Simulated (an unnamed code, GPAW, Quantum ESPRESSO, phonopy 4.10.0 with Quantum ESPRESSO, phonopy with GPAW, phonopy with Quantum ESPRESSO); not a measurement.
**BeHg (Pm-3m): frozen phonons in the unit cell**

Wanted: relaxed cell and Γ modes of BeHg (Pm-3m), from more than one program.

Calculated with Quantum ESPRESSO 7.5; DFT LDA, scalar-relativistic, plane waves, JTH PAW pseudopotentials (first level).

The structure was built from a prototype and need not be the compound's stable phase.

## Step 1: The starting structure

Symmetry: Pm-3m, No. 221, cubic system. The conventional cell has a = 2.938 Å, b = 2.938 Å, c = 2.938 Å, α = 90.00°, β = 90.00°, γ = 90.00°. Nearest to Be lie 8 Hg at 2.54 Å. Nearest to Hg lie 8 Be at 2.54 Å. Farther neighbours are not listed.

## Step 2: A probe with smearing

A cheap run with smearing and empty bands tells whether the crystal has a gap, which sets the smearing width and the k meshes later on.

This step: DFT LDA, scalar-relativistic, plane waves, PAW; PAW set soft_1 (unnamed code).

The input, input.yaml:

```yaml
crystal:
  lattice:
    - [2.93753, 0.0, 0.0]
    - [0.0, 2.93753, 0.0]
    - [0.0, 0.0, 2.93753]
  atoms:
    - { symbol: Be, position: [0.5, 0.5, 0.5] }
    - { symbol: Hg, position: [0.0, 0.0, 0.0] }
kpoints:
  mp_grid: { grid: [6, 6, 6] }
hamiltonian:
  xc: lda
  pseudopotentials: { kind: paw, paw: { folder: soft_1 }, xc_functional: pbe }
scf:
  occupations: { method: gaussian, width: 0.1 }
output:
  forces: true
  stress: true
  eigenvalues: true
```

Started as:

```sh
> dft run input.yaml --threads 4 --pin off --max-ram 9216MiB --backend cpu --events-out ev --progress --plain --runs-dir out
```

Numbers of over 12 decimals in the logs are rounded to 6 here.

What it wrote:

```text
Engine: dft, aarch64-unknown-linux-gnu
Pseudopotentials: kind: paw
Pseudopotential: Be, paw, valence charge 2, recommended cutoff 420 eV (normal), soft_1/Be.paw
Pseudopotential: Hg, paw, valence charge 20, recommended cutoff 420 eV (normal), soft_1/Hg.paw
Functional definition: SPW92
  exchange = slater_x
  correlation = pw_c
Crystal: 2 atoms, lattice volume = 25.348 Å³
Basis set: ecut = 420 eV, 485 PW (Γ)
Bands: 15, of which v1, the nominal top of the filled ones, is band 11 counted from 1 (10 counted from 0)
Symmetry: 48 space group operations
Space group: Pm-3m (ITA 221), of the structure as read, at distance tolerance 2.9e-5 Å
k-points: 20 of 216
Non-local potential: Be, projectors of the file, l = 0: 2, l = 1: 2, l = 2: 1
Non-local potential: Hg, projectors of the file, l = 0: 3, l = 1: 2, l = 2: 2, l = 3: 1
PAW form: soft (Blöchl's): semilocal exchange-correlation on the pseudo side does not see the compensation charge
[...]
E_ewald      = -2966.720839
  E_core_change = 0.606432  (= ΣΔE_core)
  E_smearing   = -0.007148  (= −TS)
  E_closure    = 0.000000  (closes the sum)
  Σ components = -13611.235713   (vs F -13611.235713, Δ=0.00e0)
--- Forces (eV/Å), atoms counted from 1 ---
  atom   1  Be     0.00000000    -0.00000000     0.00000000
  atom   2  Hg    -0.00000000     0.00000000     0.00000000
  max |Σ_I F_I| component: 1.15e-31 eV/Å
--- Stress (GPa, compression-positive) ---
       17.182970      -0.000000       0.000000
        0.000000      17.182970       0.000000
        0.000000       0.000000      17.182970
  P = ⅓ Tr σ = 17.1830 GPa (171.830 kbar)
--- Band table (eV; the first three rows and the last of 20) ---
  k-point 0: bands = [... 7 lower, 10.5120, 10.5120, 10.5120, 20.8866, 20.8866, 20.8866, 28.0965, 29.4367]
  k-point 1: bands = [... 7 lower, 10.2279, 10.2279, 10.5359, 18.8275, 21.6835, 21.6835, 28.2655, 28.8145]
  k-point 2: bands = [... 7 lower, 9.7231, 9.7231, 10.5841, 15.4141, 23.6859, 23.6859, 27.7029, 28.2856]
  k-point 19: bands = [... 7 lower, 11.4438, 11.4438, 19.9541, 19.9541, 19.9541, 20.5269, 21.3003, 21.6865]
[key lines of the parts left out:]
SCF converged after 7 iterations
Free energy (F): -13611.235713 eV
Fermi energy:    19.070675 eV
```

Wall time 0.48 s (4 threads of Arm Neoverse V1, shared host); peak memory 0.25 GiB; 1 s of CPU time.

Worked out from the results:

| Item | Value |
| --- | --- |
| pressure | 17.18 GPa |
| volume per atom | 12.67 Å³ |
| gap on the k-mesh | 0 eV |

No gap opens on this mesh, so smearing is kept; the start stands at 17 GPa.

## Step 3: Relaxing the cell, Quantum ESPRESSO LDA

A level has its own equilibrium cell, which is sought here; levels that aren't relaxed below take the first one's cell. Plane waves with JTH PAW potentials: the basis doesn't move with the atoms and converges with the cutoff.

This step: DFT LDA, scalar-relativistic, plane waves, JTH PAW pseudopotentials (Quantum ESPRESSO 7.5).

The input, relax.py:

```python
import os
import numpy as np
from ase.io import read, write
from ase.calculators.espresso import Espresso, EspressoProfile
from ase.constraints import FixSymmetry
from ase.optimize import BFGS
from ase.filters import FrechetCellFilter

def calculator(label):
    return Espresso(profile=EspressoProfile(command='mpirun -n 4 pw.x -nk 4', pseudo_dir=os.path.abspath('pseudo')), directory=label,
                    pseudopotentials={'Be': 'Be.upf', 'Hg': 'Hg.upf'}, kpts=(14, 14, 14),
                    input_data=dict(ecutwfc=68.0, ecutrho=340.0, occupations='smearing', smearing='fd', degauss=0.00735, conv_thr=1e-10,
                                    mixing_beta=0.7, electron_maxstep=200, tprnfor=True, tstress=True, disk_io='none'))

atoms = read('POSCAR')
atoms.set_constraint(FixSymmetry(atoms, symprec=1e-3))
atoms.calc = calculator('relax')
opt = BFGS(FrechetCellFilter(atoms), trajectory='relax.traj')
if not opt.run(fmax=0.002, steps=80):
    raise RuntimeError('relaxation not converged')
print('cell', atoms.cell.cellpar().round(4), 'volume per atom', round(atoms.get_volume() / len(atoms), 4))
```

The input, POSCAR:

```
Be Hg
 1.0000000000000000
     2.9375300000000002    0.0000000000000000    0.0000000000000000
     0.0000000000000000    2.9375300000000002    0.0000000000000000
     0.0000000000000000    0.0000000000000000    2.9375300000000002
 Be  Hg 
   1   1
Direct
  0.5000000000000000  0.5000000000000000  0.5000000000000000
  0.0000000000000000  0.0000000000000000  0.0000000000000000
```

Started as:

```sh
> python relax.py
```

What it wrote:

```text
[clock times left out]
Step          Energy          fmax
BFGS:    0   -11057.824161        1.331263
BFGS:    1   -11057.889585        0.956783
BFGS:    2   -11057.967443        0.131815
BFGS:    3   -11057.969274        0.016470
BFGS:    4   -11057.969321        0.000339
cell [ 3.052  3.052  3.052 90.    90.    90.   ] volume per atom 14.2148
```

Relaxation path:

| step | energy less that of the first step (eV) | volume (Å³) |
| --- | --- | --- |
| 1 | 0.0000 | 25.35 |
| 2 | -0.0654 | 26.08 |
| 3 | -0.1433 | 28.05 |
| 4 | -0.1451 | 28.38 |
| 5 | -0.1452 | 28.43 |

| conventional cell, symmetrised | before | after | change |
| --- | --- | --- | --- |
| a (Å) | 2.938 | 3.052 | +3.9 % |
| b (Å) | 2.938 | 3.052 | +3.9 % |
| c (Å) | 2.938 | 3.052 | +3.9 % |
| volume (Å³/atom) | 12.67 | 14.21 | +12.2 % |

The relaxed structure:

```
CELL_PARAMETERS angstrom
3.05204 0.00000 0.00000
0.00000 3.05204 0.00000
0.00000 0.00000 3.05204
ATOMIC_POSITIONS crystal
Be 0.50000 0.50000 0.50000
Hg 0.00000 0.00000 0.00000
```

Worked out from the results:

```yaml
volume_per_atom: 14.21 Å³
```

The cutoff is raised for this step, since the stress converges more slowly than the forces and a low one would shrink the cell.

## Step 4: Displaced cells, Quantum ESPRESSO LDA (own cell)

At the zone centre all cells move alike, so single atoms of the unit cell are moved, by 0.02 Å along the few directions that symmetry leaves unlike.

The input, forces.py:

```python
import os
import numpy as np
from ase.io import read, write
from ase.calculators.espresso import Espresso, EspressoProfile
from glob import glob

def calculator(label):
    return Espresso(profile=EspressoProfile(command='mpirun -n 4 pw.x -nk 4', pseudo_dir=os.path.abspath('pseudo')), directory=label,
                    pseudopotentials={'Be': 'Be.upf', 'Hg': 'Hg.upf'}, kpts=(14, 14, 14),
                    input_data=dict(ecutwfc=50.0, ecutrho=250.0, occupations='smearing', smearing='fd', degauss=0.00735, conv_thr=1e-10,
                                    mixing_beta=0.7, electron_maxstep=200, tprnfor=True, tstress=False, disk_io='none'))

forces = []
for name in sorted(glob('POSCAR-*')):
    atoms = read(name, format='vasp')
    atoms.calc = calculator(name.replace('POSCAR', 'disp'))
    forces.append(atoms.get_forces())
    print(name, 'energy', round(atoms.get_potential_energy(), 6), 'eV  largest force', round(float(abs(forces[-1]).max()), 5), 'eV/A', flush=True)
np.save('forces.npy', np.array(forces))
```

The input, POSCAR:

```
Be Hg
 1.0000000000000000
     3.0520379999999991    0.0000000000000000    0.0000000000000000
     0.0000000000000000    3.0520379999999991    0.0000000000000000
     0.0000000000000000    0.0000000000000000    3.0520379999999991
 Be  Hg 
   1   1
Direct
  0.4999999999999999  0.4999999999999999  0.4999999999999999
  0.0000000000000000  0.0000000000000000  0.0000000000000000
```

The input, displace.py:

```python
import phonopy
from phonopy.interface.calculator import read_crystal_structure, write_supercells_with_displacements

cell, info = read_crystal_structure('POSCAR', interface_mode='vasp')
ph = phonopy.Phonopy(cell, supercell_matrix=[1, 1, 1], primitive_matrix='P')
ph.generate_displacements(distance=0.02)
write_supercells_with_displacements('vasp', ph.supercell, ph.supercells_with_displacements)
ph.save('phonopy_disp.yaml')
print(len(ph.supercells_with_displacements), 'displaced supercells of', len(ph.supercell), 'atoms')
```

Started as:

```sh
> python displace.py
> python forces.py
```

What it wrote:

```text
POSCAR-001 energy -11057.955689 eV  largest force 0.02895 eV/A
POSCAR-002 energy -11057.955688 eV  largest force 0.02901 eV/A
```

The largest force component is 0.029 eV/Å. The forces are taken at 50 Ry, well under the cutoff of the relaxation, so they carry a larger basis error.

## Step 5: Force constants by phonopy, Quantum ESPRESSO LDA (own cell)

Forces over shifts give the constants, symmetry fills in the rest, and the drift of the forces is removed so that the acoustic modes vanish at Γ.

The input, phonons.py:

```python
import numpy as np
import phonopy

ph = phonopy.load('phonopy_disp.yaml', produce_fc=False, is_nac=False)
f = np.load('forces.npy')
ph.forces = f - f.mean(axis=1, keepdims=True)
ph.produce_force_constants()
ph.symmetrize_force_constants()
ph.run_qpoints([[0, 0, 0]])
print('THz', np.round(ph.qpoints.frequencies[0], 3))
ph.set_irreps([0, 0, 0], degeneracy_tolerance=0.05)
ph.show_irreps()
```

Started as:

```sh
> python phonons.py
```

What it wrote:

```text
THz [-0.    -0.     0.     6.408  6.408  6.408]

-------------------------------
  Irreducible representations
-------------------------------
q-point: [0. 0. 0.]
Point group: m-3m
Point group at q-point: m-3m

Original rotation matrices:

     1         2         3         4         5         6
 --------  --------  --------  --------  --------  --------
  1  0  0  -1  0  0   0 -1  0   0  1  0  -1  0  0   1  0  0
  0  1  0   0 -1  0   1  0  0  -1  0  0   0 -1  0   0  1  0
  0  0  1   0  0 -1   0  0  1   0  0 -1   0  0  1   0  0 -1

     7         8         9        10        11        12
 --------  --------  --------  --------  --------  --------
  0  1  0   0 -1  0   1  0  0  -1  0  0   0 -1  0   0  1  0
 -1  0  0   1  0  0   0 -1  0   0  1  0  -1  0  0   1  0  0
  0  0  1   0  0 -1   0  0 -1   0  0  1   0  0 -1   0  0  1

    13        14        15        16        17        18
 --------  --------  --------  --------  --------  --------
 -1  0  0   1  0  0   0  1  0   0 -1  0   0  0  1   0  0 -1
  0  1  0   0 -1  0   1  0  0  -1  0  0   1  0  0  -1  0  0
  0  0 -1   0  0  1   0  0 -1   0  0  1   0  1  0   0 -1  0

    19        20        21        22        23        24
 --------  --------  --------  --------  --------  --------
  0  0  1   0  0 -1   0  0  1   0  0 -1   0  0  1   0  0 -1
  0 -1  0   0  1  0  -1  0  0   1  0  0   0  1  0   0 -1  0
  1  0  0  -1  0  0   0 -1  0   0  1  0  -1  0  0   1  0  0

    25        26        27        28        29        30
 --------  --------  --------  --------  --------  --------
  0  0 -1   0  0  1   0  0 -1   0  0  1   0  0 -1   0  0  1
  1  0  0  -1  0  0   0 -1  0   0  1  0  -1  0  0   1  0  0
  0 -1  0   0  1  0  -1  0  0   1  0  0   0  1  0   0 -1  0

    31        32        33        34        35        36
 --------  --------  --------  --------  --------  --------
  0  0 -1   0  0  1   0  1  0   0 -1  0   1  0  0  -1  0  0
[...]
37        38        39        40        41        42
 --------  --------  --------  --------  --------  --------
[...]
43        44        45        46        47        48
 --------  --------  --------  --------  --------  --------
[...]
Transformation matrix:

 1.000  0.000  0.000
 0.000  1.000  0.000
 0.000  0.000  1.000

Rotation matrices after transformation matrix:

     E         i        C4        S4       C4^2       sgh
 --------  --------  --------  --------  --------  --------
[...]
C4        S4       C4^2       sgh       C2        sgd
 --------  --------  --------  --------  --------  --------
[...]
C4^2       sgh       C2        sgd       C3        S6
 --------  --------  --------  --------  --------  --------
[...]
C2        sgd       C3        S6        C4        S4
 --------  --------  --------  --------  --------  --------
[...]
C3        S6        C2        sgd       C3        S6
 --------  --------  --------  --------  --------  --------
[...]
C4        S4        C3        S6        C4        S4
 --------  --------  --------  --------  --------  --------
[...]
0  1  0   0 -1  0   0  0  1   0  0 -1   0  0  1   0  0 -1
  1  0  0  -1  0  0   1  0  0  -1  0  0   0 -1  0   0  1  0

    C3        S6        C2        sgd       C3        S6
 --------  --------  --------  --------  --------  --------
  0 -1  0   0  1  0  -1  0  0   1  0  0   0 -1  0   0  1  0
  0  0  1   0  0 -1   0  0  1   0  0 -1   0  0 -1   0  0  1
 -1  0  0   1  0  0   0  1  0   0 -1  0   1  0  0  -1  0  0

    C2        sgd       C3        S6        C4        S4
 --------  --------  --------  --------  --------  --------
 -1  0  0   1  0  0   0  1  0   0 -1  0   1  0  0  -1  0  0
  0  0 -1   0  0  1   0  0 -1   0  0  1   0  0 -1   0  0  1
  0 -1  0   0  1  0  -1  0  0   1  0  0   0  1  0   0 -1  0

Character table:

  1 (  -0.000): T1u
    ( 3,   0.0) ( 3, 180.0) ( 1,   0.0) ( 1, 180.0) ( 1, 180.0) ( 1,   0.0)
    ( 1,   0.0) ( 1, 180.0) ( 1, 180.0) ( 1,   0.0) ( 1, 180.0) ( 1,   0.0)
    ( 1, 180.0) ( 1,   0.0) ( 1, 180.0) ( 1,   0.0) ( 0,   0.0) ( 0,   0.0)
    ( 1, 180.0) ( 1,   0.0) ( 0,   0.0) ( 0,   0.0) ( 1,   0.0) ( 1, 180.0)
    ( 0,   0.0) ( 0,   0.0) ( 1, 180.0) ( 1,   0.0) ( 0,   0.0) ( 0,   0.0)
    ( 1,   0.0) ( 1, 180.0) ( 0,   0.0) ( 0,   0.0) ( 1,   0.0) ( 1, 180.0)
    ( 0,   0.0) ( 0,   0.0) ( 1, 180.0) ( 1,   0.0) ( 0,   0.0) ( 0,   0.0)
    ( 1, 180.0) ( 1,   0.0) ( 0,   0.0) ( 0,   0.0) ( 1,   0.0) ( 1, 180.0)

  4 (   6.408): T1u
    ( 3,   0.0) ( 3, 180.0) ( 1,   0.0) ( 1, 180.0) ( 1, 180.0) ( 1,   0.0)
    ( 1,   0.0) ( 1, 180.0) ( 1, 180.0) ( 1,   0.0) ( 1, 180.0) ( 1,   0.0)
    ( 1, 180.0) ( 1,   0.0) ( 1, 180.0) ( 1,   0.0) ( 0,   0.0) ( 0,   0.0)
    ( 1, 180.0) ( 1,   0.0) ( 0,   0.0) ( 0,   0.0) ( 1,   0.0) ( 1, 180.0)
    ( 0,   0.0) ( 0,   0.0) ( 1, 180.0) ( 1,   0.0) ( 0,   0.0) ( 0,   0.0)
    ( 1,   0.0) ( 1, 180.0) ( 0,   0.0) ( 0,   0.0) ( 1,   0.0) ( 1, 180.0)
    ( 0,   0.0) ( 0,   0.0) ( 1, 180.0) ( 1,   0.0) ( 0,   0.0) ( 0,   0.0)
    ( 1, 180.0) ( 1,   0.0) ( 0,   0.0) ( 0,   0.0) ( 1,   0.0) ( 1, 180.0)
```

Worked out from the results:

| Property | Result |
| --- | --- |
| highest optical zone-centre mode (no LO-TO term) | 213.7 cm⁻¹ |
| lowest optical zone-centre mode | 213.7 cm⁻¹ |

No LO-TO term; unit eigenvectors of the mass-weighted matrix. Modes at Γ, with each element's share of the kinetic energy:

```csv
mode,frequency (cm⁻¹),symmetry,Be %,Hg %
1,0.0,T1u,4,96
2,0.0,T1u,4,96
3,0.0,T1u,4,96
4,213.7,T1u,96,4
5,213.7,T1u,96,4
6,213.7,T1u,96,4
```

Displacements in mode 4 (213.7 cm⁻¹), the largest set to 1:
```
Be1  0.00  0.00  1.00
Hg2  0.00  0.00 -0.04
```

The lowest optical mode at Γ lies at 214 cm⁻¹.

## Step 6: Forces on displaced atoms, GPAW LDA dzp

Atomic orbitals (dzp) on a grid make a smaller and less complete basis than plane waves.

This step: DFT LDA, scalar-relativistic, numerical atomic orbitals (dzp), GPAW PAW setups (GPAW 26.7.0).

The input, forces.py:

```python
import os
import numpy as np
from ase.io import read, write
from gpaw import GPAW, FermiDirac
from glob import glob
from ase.parallel import parprint, world

def calculator(label):
    return GPAW(mode='lcao', basis='dzp', h=0.14, xc='LDA', kpts={'size': (14, 14, 14), 'gamma': True},
                occupations=FermiDirac(0.1), convergence={'density': 1e-7}, maxiter=200, txt=label + '.txt')

forces = []
for name in sorted(glob('POSCAR-*')):
    atoms = read(name, format='vasp')
    atoms.calc = calculator(name.replace('POSCAR', 'disp'))
    forces.append(atoms.get_forces())
    parprint(name, 'energy', round(atoms.get_potential_energy(), 6), 'eV  largest force', round(float(abs(forces[-1]).max()), 5), 'eV/A', flush=True)
if world.rank == 0:
    np.save('forces.npy', np.array(forces))
```

POSCAR is that of step 4.

displace.py is that of step 4.

Started as:

```sh
> python displace.py
> mpirun -n 4 gpaw python forces.py
```

What it wrote:

```text
POSCAR-001 energy -3.724601 eV  largest force 0.03377 eV/A
POSCAR-002 energy -3.724567 eV  largest force 0.03608 eV/A
```

Worked out from the results:

```
net force left over, by displaced cell : 0.00158, 0.00388 eV/Å
```

The largest force components lie between 0.034 and 0.036 eV/Å.

(Continued in part 2 of 2.)

[Host names and launcher messages were left out of these logs when they were recorded.]

[Logs are printed without paths, hosts, clocks, repeated set-up lines and the standing remarks that a program may print on its own settings, such as how far it seeks lower states.]

[Hosts, paths, dates, database ids (printed as entryN), source tags and the programs' standing remarks are cut or masked in the printed files.]
